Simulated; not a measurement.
# SrBe3 (built on the sites of a database entry of Ca3Pb): phonons up a ladder of methods, part 2 of 4

Aim: how much do the phonons of SrBe3 (built on the sites of a database entry of Ca3Pb) hang on the functional and the potentials, and what does each cost?

DFT PBEsol, scalar-relativistic, plane waves, PAW (the session's first sound run).

So far. Step 3 (Tight relaxation): The forces vanish by symmetry and the pressure is -0.009 GPa, within the tolerances set. The cell now holds 18.36 Å³/atom.

The structure was built from a prototype and need not be the compound's stable phase.

## Step 4: Phonons at this level, spin none, level PBEsol, PAW

Phonons at the base level, against which the other rungs are read.

Input file input.yaml:

```yaml
crystal:
  lattice:
    - [4.1875375572, 0.0, 0.0]
    - [0.0, 4.1875375572, 0.0]
    - [0.0, 0.0, 4.1875375572]
  atoms:
    - { symbol: Be, position: [0.0, 0.5, 0.5] }
    - { symbol: Be, position: [0.5, 0.5, 0.0] }
    - { symbol: Be, position: [0.5, 0.0, 0.5] }
    - { symbol: Sr, position: [0.0, 0.0, 0.0] }
kpoints:
  mp_grid: { grid: [10, 10, 10] }
hamiltonian:
  xc: pbesol
scf:
  occupations: { method: methfessel_paxton, width: 0.2 }
output:
  eigenvalues: true
phonons:
  method: dfpt
  qmesh: [2, 2, 2]
  temperatures: { t_max: 1000, t_step: 50 }
  qpath:
    path:
      - [[0.0, 0.0, 0.0], [0.0, 0.5, 0.0], [0.5, 0.5, 0.0], [0.0, 0.0, 0.0], [0.5, 0.5, 0.5], [0.0, 0.5, 0.0]]
      - [[0.5, 0.5, 0.5], [0.5, 0.5, 0.0]]
    npoints: 10
```

Started as:

```console
$ dft run input.yaml --threads 8 --pin off --max-ram 14336MiB --backend cpu --events-out ev --progress --plain --runs-dir out
```

Numbers of over 12 decimals in the logs are rounded to 6 here.

The log of the run:

```text
[...]
Crystal: 4 atoms, lattice volume = 73.430 Å³
Basis set: ecut = 420 eV, 1365 PW (Γ), exchange–correlation on 60×60×60 points (8 copies of the dense FFT grid, shifted against one another)
Bands: 12, of which v1, the nominal top of the filled ones, is band 8 counted from 1 (7 counted from 0)
Symmetry: 48 space group operations
k-points: 56 of 1000
[...]
SCF iter   1: F=—  HF=-3758.930812 eV  |F-HF|=—  |Δ(HF+E_count)|=         —  Δρ=2.59e-3  dr2=4.82e-3  ethr=1.77e-3  ⟨swp⟩=6.3  Hψ=5020  notcnv=0
[...]
SCF iter   8: F=-3758.928953 eV  HF=-3758.928953 eV  |F-HF|=9.09e-13  |Δ(HF+E_count)|=  2.27e-12  S|Δr|=    0.00e0  Δρ=1.90e-8  dr2=1.74e-13  ethr=1.00e-12  ⟨swp⟩=6.4  Hψ=3437  notcnv=0
SCF 1 converged in 8 iterations: F = -3758.928953 eV  dr2 = 1.74e-13
[...]
SCF iter   6: F=-3758.928953 eV  HF=-3758.928953 eV  |F-HF|=2.73e-12  |Δ(HF+E_count)|=  2.27e-12  S|Δr|=    0.00e0  Δρ=1.39e-7  dr2=8.60e-12  ethr=1.00e-12  ⟨swp⟩=2.1  Hψ=1310  notcnv=0
SCF 2 converged in 6 iterations: F = -3758.928953 eV  dr2 = 8.60e-12
phonons: the bands overlap, so this run is a metal and interpolates without the dipole-dipole term. If the crystal is really an insulator or semiconductor, its LO-TO splitting is missing
NSCF: frozen V_eff on 56 k-points
[...]
DFPT response loops at q = (0, 0, 0) (fractional): preconditioner auto → Kerker (q_TF=auto, 2.116 Å⁻¹) (partly filled bands, converged f_vac=0.000); β = 1.00, the filter's whole step (`scf.mixing.beta` (0.50) is not read by the response loops under this deck's `scf.mixing.preconditioner`; to damp them name `kerker` or `kerker_dos`, under which they read `scf.mixing.beta`, and type it under 1.00, their step now; both keys bind the ground state too); Broyden in place of MSR1
[...]
SCF converged after 8 iterations
[...]
Free energy (F): -3758.928953 eV
[...]
Internal energy: -3758.928911 eV  (E = F + TS)
E sigma→0 (E₀):  -3758.928943 eV
Entropy (-TS):   -0.000042 eV (-0.010 meV/atom)
Fermi energy:    5.560049 eV
[...]
--- Band table (eV; the first three rows and the last of 56) ---
  k-point 0: bands = [... 4 lower, -0.7616, 5.2795, 5.2795, 5.9294, 5.9294, 5.9294, 10.3381, 10.3381]
  k-point 1: bands = [... 4 lower, -0.6657, 4.7239, 5.3201, 5.9116, 5.9116, 6.4147, 9.5898, 9.5898]
  k-point 2: bands = [... 4 lower, -0.3863, 3.8686, 5.4357, 5.8532, 5.8532, 7.1505, 9.0119, 9.0119]
  k-point 55: bands = [... 4 lower, 3.5506, 3.5506, 3.5506, 3.6075, 5.3847, 5.3847, 5.3847, 11.3002]
--- Phonons (Γ-DFPT): 3 representative perturbations + reference (Σ response iterations 9) ---
  ASR residual: 7.057e-5 → 0.000e0 eV/Å²; symmetrization residual: 2.969e-7 eV/Å²
  ASR residual per site (eV/Å²): 7.06e-5 7.06e-5 7.06e-5 5.33e-5
  Γ frequencies (cm⁻¹): -311.29 -311.29 -311.29 0.00 0.00 0.00 301.17 301.17 301.17 327.70 327.70 327.70
--- Phonons (arbitrary-q DFPT): 4 irreducible q on the 2×2×2 mesh ---
  q = [0.0000, 0.0000, 0.0000] (star 1, of the zone-centre solve; hermiticity 8.50e-8, symmetrization 7.12e-15): -311.29 -311.29 -311.29 -0.00 -0.00 0.00 301.17 301.17 301.17 327.70 327.70 327.70
  q = [0.0000, 0.0000, -0.5000] (star 3, 7 solved perturbations in 1332 linear systems a pass and spin channel, the states on 216 of 1000 k-point pairs; hermiticity 9.74e-8, symmetrization 1.83e-14): -321.00 -321.00 -295.52 75.14 75.14 160.68 237.95 247.62 276.40 276.40 283.75 283.75
[...]
sum rule: each row above includes the acoustic sum rule's correction from the zone centre's row sums; it moved no ω² by more than (1.46 cm⁻¹)²
  mesh force constants: q→R imaginary residual 1.62e-17; ASR residual 7.057e-5 → 0.000e0 eV/Å²; symmetrization residual 6.217e-15 eV/Å²
  interpolated dispersion: 62 rows × 12 modes
  density of states and harmonic sums: on the 16×16×16 q-mesh, interpolated from the force constants of a 2×2×2 supercell (no non-analytic term)
  largest difference from the sums on the solved wave vectors: F 9.15e-2 eV, S 1.21e-4 and C_V 2.99e-5 eV/K
  zero-point energy: 0.110253 eV/cell   skipped modes (ω ≤ 0): 746, of them read as no rigid motion or as one in doubt: 743 (4.527e0 modes/cell left out, lowest -365.87 cm⁻¹)   left out of the sums: 3.77e-1 of the cell's modes: C_V's classical limit lies that fraction below 3 k_B per atom; for a crystal, a wire or a layer, F and S can be off by more, and a phonons.interpolated_qmesh denser along its periods is the remedy for the sampling
```

Wall time 35 s (8 threads of Arm Neoverse V2, shared host); peak memory 0.8 GiB.

This step gave:

| Property | Result |
| --- | --- |
| sum-rule residual before enforcement | 7.06e-5 eV/Å² |
| lowest frequency on the path | -365.8 cm⁻¹ |
| point group | m-3m |
| highest frequency on the path or at a solved wavevector | 391.5 cm⁻¹ |
| highest optical mode at the zone centre (no LO-TO term) | 327.7 cm⁻¹ |
| lowest optical zone-centre mode | -311.3 cm⁻¹ |
| lowest mode on the q mesh (acoustic modes at Γ apart) | -360.5 cm⁻¹ |

Patterns of degenerate modes are one choice out of their space. Modes at Γ, with each element's share of the kinetic energy (negative means imaginary):

```csv
mode,frequency (cm⁻¹),symmetry,Be %,Sr %
1,-311.3,T1u,98,2
2,-311.3,T1u,98,2
3,-311.3,T1u,98,2
4,0.0,acoustic,24,76
5,0.0,acoustic,24,76
6,0.0,acoustic,24,76
7,301.2,T2u,100,0
8,301.2,T2u,100,0
9,301.2,T2u,100,0
10,327.7,T1u,78,22
11,327.7,T1u,78,22
12,327.7,T1u,78,22
```

Displacements in mode 1 (-311.3 cm⁻¹), the largest set to 1:
```
Be1  0.00  0.21 -0.27
Be2  0.00  0.21  1.00
Be3  0.00 -0.76 -0.27
Sr4  0.00  0.04 -0.05
```

Displacements in mode 7 (301.2 cm⁻¹), the largest set to 1:
```
Be1  0.00 -0.74 -1.00
Be2 -0.32  0.74  0.00
Be3  0.32  0.00  1.00
Sr4  0.00  0.00  0.00
```

Interpolated from a 2×2×2 q mesh, rough between the solved points. The phonon branches at the labelled points (cm⁻¹):

```csv
point,branch 1,branch 2,branch 3,branch 4,branch 9,branch 10,branch 11,branch 12
Γ,-311,-311,-311,0,301,328,328,328
halfway,-316,-316,-304,48,287,294,309,309
X,-321,-321,-296,75,276,276,284,284
halfway,-341,-329,-277,-63,254,260,277,348
M,-360,-333,-260,-68,219,270,270,382
halfway,-329,-324,-290,41,268,286,291,336
Γ,-311,-311,-311,0,301,328,328,328
halfway,-351,-287,-287,-104,244,325,328,328
R,-360,-189,-189,-189,253,392,392,392
halfway,-359,-284,-260,-154,246,317,344,345
X,-321,-321,-296,75,276,276,284,284
jump to R,-360,-189,-189,-189,253,392,392,392
halfway,-365,-260,-223,-163,243,341,341,387
M,-360,-333,-260,-68,219,270,270,382
```

Acoustic zeros apart, the lowest mode solved is imaginary, 360.5i cm⁻¹, so the energy falls along it.

## Step 5: Relaxation at the next level, cutoff 420 eV, spin none

LDA is the simplest rung. It overbinds, so a smaller cell is to be expected. The cell is relaxed at this level first, starting from the base cell; the level goes from PBEsol, PAW to LDA, PAW.

This step: DFT LDA, scalar-relativistic, plane waves, PAW.

input.yaml, the sections that differ from step 4:

```yaml
hamiltonian:
  xc: lda
output:
  forces: true
  stress: true
  eigenvalues: true
relax:
  adjacent_minimum: "off"
  f_tol: 0.001
  max_steps: 60
  cell: { stress_tol: 0.01 }
# crystal, kpoints, scf: as in step 4
# phonons: removed
```

The log of the run:

```text
[...]
Crystal: 4 atoms, lattice volume = 73.430 Å³
Basis set: ecut = 420 eV, 1365 PW (Γ)
Bands: 12, of which v1, the nominal top of the filled ones, is band 8 counted from 1 (7 counted from 0)
Symmetry: 48 space group operations
[...]
k-points: 56 of 1000
[...]
k-point 55: bands = [... 4 lower, 3.6951, 3.7068, 3.7068, 3.7068, 5.5775, 5.5775, 5.5775, 11.6568]
--- Relaxed structure (4 steps of the walk, 4 accepted, 1 SCFs on fresh bases) ---
[...]
cell:  # Å, volume = 71.0159 Å³
    - [4.141127, 0, 0]
    - [0, 4.141127, 0]
    - [0, 0, 4.141127]
  atoms:
    - { symbol: Be, position: [0, 0.5, 0.5] }
    - { symbol: Be, position: [0.5, 0.5, 0] }
    - { symbol: Be, position: [0.5, 0, 0.5] }
    - { symbol: Sr, position: [0, 0, 0] }
[key lines of the parts left out:]
SCF converged after 6 iterations
Free energy (F): -3704.527585 eV
Fermi energy:    5.690331 eV
P = ⅓ Tr σ = -0.0038 GPa (-0.038 kbar)
```

The job ended after 2.3 s (8 threads; peak memory 0.41 GiB).

Step by step:

```csv
step,energy less that of the first step (eV),largest force component (eV/Å),pressure (GPa),volume (Å³)
1,0.0000,0.0000,-1.50,73.43
2,-0.0030,0.0000,1.43,68.98
3,-0.0117,0.0000,-0.05,71.08
4,-0.0117,0.0000,0.00,71.02
5*,-0.0116,0.0000,0.00,71.02
```

Relaxation steps marked * repeat the geometry before them on a plane-wave basis chosen anew for their cell, so energy and pressure can jump there.

Forces are held to the 48 operations that the run works with; a distortion that breaks them can't arise in this run.

```csv
"conventional cell, symmetrised",before,after,change
a (Å),4.188,4.141,-1.1 %
b (Å),4.188,4.141,-1.1 %
c (Å),4.188,4.141,-1.1 %
volume (Å³/atom),18.36,17.75,-3.3 %
```

Final coordinates:

```xyz
4
Lattice="4.1411 0.0000 0.0000 0.0000 4.1411 0.0000 0.0000 0.0000 4.1411" Properties=species:S:1:pos:R:3 pbc="T T T"
Be    0.0000    2.0706    2.0706
Be    2.0706    2.0706    0.0000
Be    2.0706    0.0000    2.0706
Sr    0.0000    0.0000    0.0000
```

This step gave:

```
pressure        : -0.003825 GPa
volume per atom : 17.75 Å³
```

The volume is 17.75 Å³/atom, -3.3 % against the base level.

## Step 6: Phonons at this level, spin none, level LDA, PAW

Phonons at this level's own cell.

Input file input.yaml:

```yaml
crystal:
  lattice:
    - [4.1411269464, 0.0, 0.0]
    - [0.0, 4.1411269464, 0.0]
    - [0.0, 0.0, 4.1411269464]
  atoms:
    - { symbol: Be, position: [0.0, 0.5, 0.5] }
    - { symbol: Be, position: [0.5, 0.5, 0.0] }
    - { symbol: Be, position: [0.5, 0.0, 0.5] }
    - { symbol: Sr, position: [0.0, 0.0, 0.0] }
kpoints:
  mp_grid: { grid: [10, 10, 10] }
hamiltonian:
  xc: lda
scf:
  occupations: { method: methfessel_paxton, width: 0.2 }
output:
  eigenvalues: true
phonons:
  method: dfpt
  qmesh: [2, 2, 2]
  temperatures: { t_max: 1000, t_step: 50 }
  qpath:
    path:
      - [[0.0, 0.0, 0.0], [0.0, 0.5, 0.0], [0.5, 0.5, 0.0], [0.0, 0.0, 0.0], [0.5, 0.5, 0.5], [0.0, 0.5, 0.0]]
      - [[0.5, 0.5, 0.5], [0.5, 0.5, 0.0]]
    npoints: 10
```

The log of the run:

```text
[...]
Crystal: 4 atoms, lattice volume = 71.016 Å³
Basis set: ecut = 420 eV, 1357 PW (Γ), exchange–correlation on 60×60×60 points (8 copies of the dense FFT grid, shifted against one another)
Bands: 12, of which v1, the nominal top of the filled ones, is band 8 counted from 1 (7 counted from 0)
Symmetry: 48 space group operations
k-points: 56 of 1000
[...]
k-point 55: bands = [... 4 lower, 3.6951, 3.7068, 3.7068, 3.7068, 5.5775, 5.5775, 5.5775, 11.6568]
[...]
ASR residual: 4.329e-4 → 0.000e0 eV/Å²; symmetrization residual: 1.872e-7 eV/Å²
  ASR residual per site (eV/Å²): 6.01e-6 6.01e-6 6.01e-6 4.33e-4
[...]
--- Phonons (arbitrary-q DFPT): 4 irreducible q on the 2×2×2 mesh ---
[...]
interpolated dispersion: 62 rows × 12 modes
[...]
[key lines of the parts left out:]
SCF converged after 8 iterations
Free energy (F): -3704.527591 eV
Fermi energy:    5.690331 eV
```

Run time: 34 s. Hardware: 8 threads; peak memory 0.75 GiB.

The highest optical mode at the zone centre (no LO-TO term) is 331.3 cm⁻¹, +3.6 cm⁻¹ against the base run, at a volume -3.3 % from the base. Acoustic zeros apart, the lowest mode solved is imaginary, 381.0i cm⁻¹, so the energy falls along it.

## Step 7: Relaxation at the next level, cutoff 420 eV, spin none (run 2)

PBE is the common GGA; it tends to give cells a little large. The cell is relaxed at this level first, starting from the base cell; the level goes from PBEsol, PAW to PBE, PAW.

This step: DFT PBE, scalar-relativistic, plane waves, PAW.

Input file input.yaml:

```yaml
crystal:
  lattice:
    - [4.1875375572, 0.0, 0.0]
    - [0.0, 4.1875375572, 0.0]
    - [0.0, 0.0, 4.1875375572]
  atoms:
    - { symbol: Be, position: [0.0, 0.5, 0.5] }
    - { symbol: Be, position: [0.5, 0.5, 0.0] }
    - { symbol: Be, position: [0.5, 0.0, 0.5] }
    - { symbol: Sr, position: [0.0, 0.0, 0.0] }
kpoints:
  mp_grid: { grid: [10, 10, 10] }
hamiltonian:
  xc: pbe
scf:
  occupations: { method: methfessel_paxton, width: 0.2 }
output:
  forces: true
  stress: true
  eigenvalues: true
relax:
  adjacent_minimum: "off"
  f_tol: 0.001
  max_steps: 60
  cell: { stress_tol: 0.01 }
```

The log of the run:

```text
[...]
Crystal: 4 atoms, lattice volume = 73.430 Å³
Basis set: ecut = 420 eV, 1365 PW (Γ), exchange–correlation on 60×60×60 points (8 copies of the dense FFT grid, shifted against one another)
Bands: 12, of which v1, the nominal top of the filled ones, is band 8 counted from 1 (7 counted from 0)
Symmetry: 48 space group operations
[...]
k-points: 56 of 1000
[...]
k-point 55: bands = [... 4 lower, 3.3697, 3.3697, 3.3697, 3.5037, 5.1466, 5.1466, 5.1466, 11.0109]
--- Relaxed structure (4 steps of the walk, 4 accepted, 1 SCFs on fresh bases) ---
[...]
cell:  # Å, volume = 75.6351 Å³
    - [4.229034, 0, 0]
    - [0, 4.229034, 0.0]
    - [0, 0.0, 4.229034]
  atoms:
    - { symbol: Be, position: [0, 0.5, 0.5] }
    - { symbol: Be, position: [0.5, 0.5, 0] }
    - { symbol: Be, position: [0.5, 0, 0.5] }
    - { symbol: Sr, position: [0, 0, 0] }
[key lines of the parts left out:]
SCF converged after 5 iterations
Free energy (F): -3818.111291 eV
Fermi energy:    5.382907 eV
P = ⅓ Tr σ = 0.0039 GPa (0.039 kbar)
```

Elapsed: 2.2 s, on 8 threads; peak memory 0.42 GiB.

Step by step:

```csv
step,energy less that of the first step (eV),largest force component (eV/Å),pressure (GPa),volume (Å³)
1,0.0000,0.0000,1.34,73.43
2,-0.0023,0.0000,-1.04,77.56
3,-0.0088,0.0000,-0.04,75.71
4,-0.0089,0.0000,0.00,75.64
5*,-0.0091,0.0000,0.00,75.64
```

Relaxation steps marked * repeat the geometry before them on a plane-wave basis chosen anew for their cell, so energy and pressure can jump there.

The run keeps the 48 symmetry operations that it works with, so distortions that break them were not tested.

```csv
"conventional cell, symmetrised",before,after,change
a (Å),4.188,4.229,+1.0 %
b (Å),4.188,4.229,+1.0 %
c (Å),4.188,4.229,+1.0 %
volume (Å³/atom),18.36,18.91,+3.0 %
```

The relaxed structure:

```xyz
4
Lattice="4.2290 0.0000 0.0000 0.0000 4.2290 0.0000 0.0000 0.0000 4.2290" Properties=species:S:1:pos:R:3 pbc="T T T"
Be    0.0000    2.1145    2.1145
Be    2.1145    2.1145    0.0000
Be    2.1145    0.0000    2.1145
Sr    0.0000    0.0000    0.0000
```

The volume is 18.91 Å³/atom, +3.0 % against the base level.

The cell grew by 3.0 % in volume.

## Step 8: Phonons at this level, spin none, level PBE, PAW

Phonons at this level's own cell.

Input file input.yaml:

```yaml
crystal:
  lattice:
    - [4.2290340487, 0.0, 0.0]
    - [0.0, 4.2290340487, 0.0]
    - [0.0, 0.0, 4.2290340487]
  atoms:
    - { symbol: Be, position: [0.0, 0.5, 0.5] }
    - { symbol: Be, position: [0.5, 0.5, 0.0] }
    - { symbol: Be, position: [0.5, 0.0, 0.5] }
    - { symbol: Sr, position: [0.0, 0.0, 0.0] }
kpoints:
  mp_grid: { grid: [10, 10, 10] }
hamiltonian:
  xc: pbe
scf:
  occupations: { method: methfessel_paxton, width: 0.2 }
output:
  eigenvalues: true
phonons:
  method: dfpt
  qmesh: [2, 2, 2]
  temperatures: { t_max: 1000, t_step: 50 }
  qpath:
    path:
      - [[0.0, 0.0, 0.0], [0.0, 0.5, 0.0], [0.5, 0.5, 0.0], [0.0, 0.0, 0.0], [0.5, 0.5, 0.5], [0.0, 0.5, 0.0]]
      - [[0.5, 0.5, 0.5], [0.5, 0.5, 0.0]]
    npoints: 10
```

The log of the run:

```text
[...]
Crystal: 4 atoms, lattice volume = 75.635 Å³
Basis set: ecut = 420 eV, 1419 PW (Γ), exchange–correlation on 60×60×60 points (8 copies of the dense FFT grid, shifted against one another)
Bands: 12, of which v1, the nominal top of the filled ones, is band 8 counted from 1 (7 counted from 0)
Symmetry: 48 space group operations
k-points: 56 of 1000
[...]
k-point 55: bands = [... 4 lower, 3.3697, 3.3697, 3.3697, 3.5037, 5.1466, 5.1466, 5.1466, 11.0109]
[...]
ASR residual: 1.459e-4 → 0.000e0 eV/Å²; symmetrization residual: 1.386e-7 eV/Å²
  ASR residual per site (eV/Å²): 1.46e-4 1.46e-4 1.46e-4 7.30e-5
[...]
--- Phonons (arbitrary-q DFPT): 4 irreducible q on the 2×2×2 mesh ---
[...]
interpolated dispersion: 62 rows × 12 modes
[...]
[key lines of the parts left out:]
SCF converged after 9 iterations
Free energy (F): -3818.111291 eV
Fermi energy:    5.382907 eV
```

It took 34 s on 8 threads; peak memory 0.81 GiB; 4.2 min of CPU time.

Patterns of degenerate modes are one choice out of their space. The modes at Γ (shares of kinetic energy by element, %) (negative means imaginary):

```csv
mode,frequency (cm⁻¹),symmetry,Be %,Sr %
1,-313.3,T1u,98,2
2,-313.3,T1u,98,2
3,-313.3,T1u,98,2
4,0.0,acoustic,24,76
5,0.0,acoustic,24,76
6,0.0,acoustic,24,76
7,290.0,T2u,100,0
8,290.0,T2u,100,0
9,290.0,T2u,100,0
10,320.9,T1u,78,22
11,320.9,T1u,78,22
12,320.9,T1u,78,22
```

Displacements in mode 3 (-313.3 cm⁻¹), the largest set to 1:
```
Be1  0.00  0.27 -0.28
Be2  0.00  0.27  1.00
Be3  0.00 -0.94 -0.28
Sr4  0.00  0.04 -0.04
```

Displacements in mode 10 (320.9 cm⁻¹), the largest set to 1:
```
Be1 -0.01  0.00  1.00
Be2 -0.02  0.00  0.46
Be3 -0.02  0.00  1.00
Sr4  0.00  0.00 -0.25
```

The highest optical mode at the zone centre (no LO-TO term) is 320.9 cm⁻¹, -6.8 cm⁻¹ against the base run, at a volume +3.0 % from the base. Acoustic zeros apart, the lowest mode solved is imaginary, 365.1i cm⁻¹, so the energy falls along it.

(Continued in part 3 of 4.)

[Logs are printed without paths, hosts, clocks, repeated set-up lines and the standing remarks that a program may print on its own settings, such as how far it seeks lower states.]

[Hosts, paths, dates, database ids (printed as entryN), source tags and the programs' standing remarks are cut or masked in the printed files.]
